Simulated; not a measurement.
# 1T-VS2 monolayer in a perpendicular field, part 3 of 3

Aim: how the 1T-VS2 monolayer screens a field along its normal, and what the field does to its bands. A positive field points along +c.

Plane-wave DFT, PBE-D3(BJ), built-in PAW (set soft_1); PAW set soft_1.

So far. Step 3 (Single point, field 0): The work function of the upper face is 5.44 eV. Step 4 (Atoms held, field 0.1 V/Å): The dipole is 0.0236 e·Å.

## (5) Atoms held, field -0.1 V/Å

The input, input.yaml:

```yaml
crystal:
  lattice:
    - [3.1407874215, 0.0, 0.0]
    - [-1.5703937108, 2.7200016949, 0.0]
    - [0.0, 0.0, 20.9538012825]
  atoms:
    - { symbol: S, position: [0.6666666667, 0.3333333333, 0.4295163383], spin: -0.01 }
    - { symbol: V, position: [0.0, 0.0, 0.5], spin: 0.19 }
    - { symbol: S, position: [0.3333333333, 0.6666666667, 0.5704836617], spin: -0.01 }
magnetization:
  spin_polarized: true
kpoints:
  mp_grid: { grid: [18, 18, 1] }
  band_path:
    path: [[0, 0, 0], [0.5, 0, 0], [0.33333333, 0.33333333, 0], [0, 0, 0]]
    npoints: 16
hamiltonian:
  xc: pbe
  dispersion: d3bj
  pseudopotentials: { kind: paw, paw: { folder: soft_1 } }
scf:
  occupations: { method: fermi_dirac, width: 0.02585 }
  convergence: { dr2_threshold: 1.0e-10 }
efield:
  axis: 3
  dipole_correction: true
  ramp_position: 0.9403
  ramp_width: 0.1193
  amplitude: -0.1
output:
  write_potential: true
  write_density: true
  volumetric_format: npy
```

The run is started by

```
> dft run input.yaml --threads 2 --pin off --max-ram 3072MiB --backend cpu --events-out ev --progress --plain --runs-dir out
```

Numbers of over 12 decimals in the logs are rounded to 6 here.

What it wrote:

```text
[...]
Crystal: 3 atoms, lattice volume = 179.007 Å³
Basis set: ecut = 420 eV, 3467 PW (Γ)
Bands: 17, of which v1, the nominal top of the filled ones, is band 13 counted from 1 (12 counted from 0)
Symmetry: 6 space group operations
k-points: 37 of 324 (time reversal used)
[...]
Starting moments: Σ|m| = 0.21 μB on 3 of 3 sites
[...]
k-point 0 ↑: bands = [... 9 lower, -3.4973, -1.5233, -1.5233, -1.3301, -0.6605, -0.6605, 2.1904, 2.1904]
  k-point 1 ↑: bands = [... 9 lower, -3.2915, -1.7564, -1.6722, -1.3819, -0.5952, -0.5379, 2.0062, 2.1491]
  k-point 2 ↑: bands = [... 9 lower, -3.0318, -2.3858, -1.9621, -1.4396, -0.4849, -0.3282, 1.6044, 2.0522]
  k-point 36 ↓: bands = [... 9 lower, -4.7080, -4.1869, -4.1662, -0.0326, -0.0320, 0.0082, 1.6858, 1.6893]
[key lines of the parts left out:]
SCF converged after 12 iterations
Magnetization: 0.3968 μB (12.6984 up, 12.3016 down)
Free energy (F): -4720.035754 eV
Fermi energy:    -1.230340 eV
Dipole field:    D = -0.023855 V/Å  (p = -0.023599 e·Å, saw-weighted, corrected)
```

Run time: 24 s. Hardware: 2 threads of Arm Neoverse V1, shared host; peak memory 0.56 GiB; 47 s of CPU time.

The dipole is -0.0236 e·Å.

## (6) Response, atoms held

This step: plane-wave DFT, PBE-D3(BJ), built-in PAW (set soft_1); response to a field along the normal, atoms held; PAW set soft_1.

The dipoles give the slope, and the difference of two potentials shows where the field is screened.

This step gave:

| Item | Value |
| --- | --- |
| equivalent conductor thickness p/(ε₀AE) | 4.998 Å |
| distance between the outer atoms | 2.954 Å |

Dipole of the cell against applied field:

```
applied field (V/Å)  dipole of the cell (e·Å)
            -0.1000                   -0.0236
             0.0000                    1.2e-7
             0.1000                    0.0236
```

The total moment stays at 0.397 μB for applied field from -0.1 to 0.1 V/Å.

Local field over the applied field, running mean. From the potentials at -0.1 and 0.1 V/Å; running mean over 2.5 Å. The local field over applied field by z:

```
z (Å)  local field over applied field
  4.5                           0.999
  5.0                           0.997
  5.5                           0.990
  6.0                           0.972
  6.5                           0.924
  7.0                           0.821
  7.5                           0.663
  8.0                           0.486
  8.5                           0.307
  9.0                           0.161
  9.5                          0.0782
 10.0                          0.0437
 10.5                          0.0311
 11.0                          0.0459
 11.5                          0.0829
 12.0                           0.173
 12.5                           0.323
 13.0                           0.502
 13.5                           0.679
 14.0                           0.833
 14.5                           0.930
 15.0                           0.975
 15.5                           0.991
 16.0                           0.997
 16.5                           0.999
```

Electrons, planar mean, per unit field. Table of induced electron density by z:

z (Å), induced electron density (e/Å³ per V/Å) and a bar from the least value:
```
     4.07    0.00000 ###############
     4.37    0.00000 ###############
     4.80    0.00001 ###############
     5.09    0.00002 ###############
     5.53    0.00004 ###############
     5.82    0.00008 ###############
     6.11    0.00016 ################
     6.55    0.00040 #################
     6.84    0.00072 ##################
     7.13    0.00126 ####################
     7.57    0.00258 ##########################
     7.86    0.00353 ##############################
     8.29    0.00331 #############################
     8.59    0.00166 ######################
     8.88    0.00072 ##################
     9.31    0.00090 ###################
     9.60    0.00015 ################
     9.89   -0.00070 ############
    10.33   -0.00028 ##############
    10.62    0.00028 ################
    11.06    0.00070 ##################
    11.35   -0.00015 ##############
    11.64   -0.00090 ###########
    12.08   -0.00072 ############
    12.37   -0.00166 ########
    12.66   -0.00331 #
    13.10   -0.00353 
    13.39   -0.00258 ####
    13.82   -0.00126 ##########
    14.11   -0.00072 ############
    14.41   -0.00040 #############
    14.84   -0.00016 ##############
    15.13   -0.00008 ###############
    15.42   -0.00004 ###############
    15.86   -0.00002 ###############
    16.15   -0.00001 ###############
    16.59    0.00000 ###############
    16.88    0.00000 ###############
```

By hand: between -0.1 and 0.1 V/Å the dipole changes by 0.04720 e·Å, a slope of 0.2360 e·Å²/V. A perfect conductor of thickness t has p = ε₀AEt, so t = 180.95 × 0.2360 / 8.543 = 5.00 Å (e/ε₀ = 180.95 V·Å, A in Å²).

The induced dipole is that of a conductor 5.00 Å thick.

## (7) Summary of results

* gap without field: none
* work function, upper face: 5.44 eV
* equivalent conductor thickness, atoms held: 5.00 Å

**Reading.** The induced dipole equals that of a perfect conductor 5.00 Å thick, while the outer atoms lie 2.95 Å apart. There is no gap over 0.03 eV, with or without the field. For an open d or f shell that can be the fault of a semilocal functional without a Hubbard term. The magnetic order is the one reached from the typed start; other orders were not compared.

[Logs are printed without paths, hosts, clocks, repeated set-up lines and the standing remarks that a program may print on its own settings, such as how far it seeks lower states.]

[Hosts, paths, dates, database ids (printed as entryN), source tags and the programs' standing remarks are cut or masked in the printed files.]

[Maps of the electrostatic potential energy from the program leave out the sawtooth potential of an applied field or a dipole correction, so their vacuum need not be flat; planar profiles and work functions include it.]
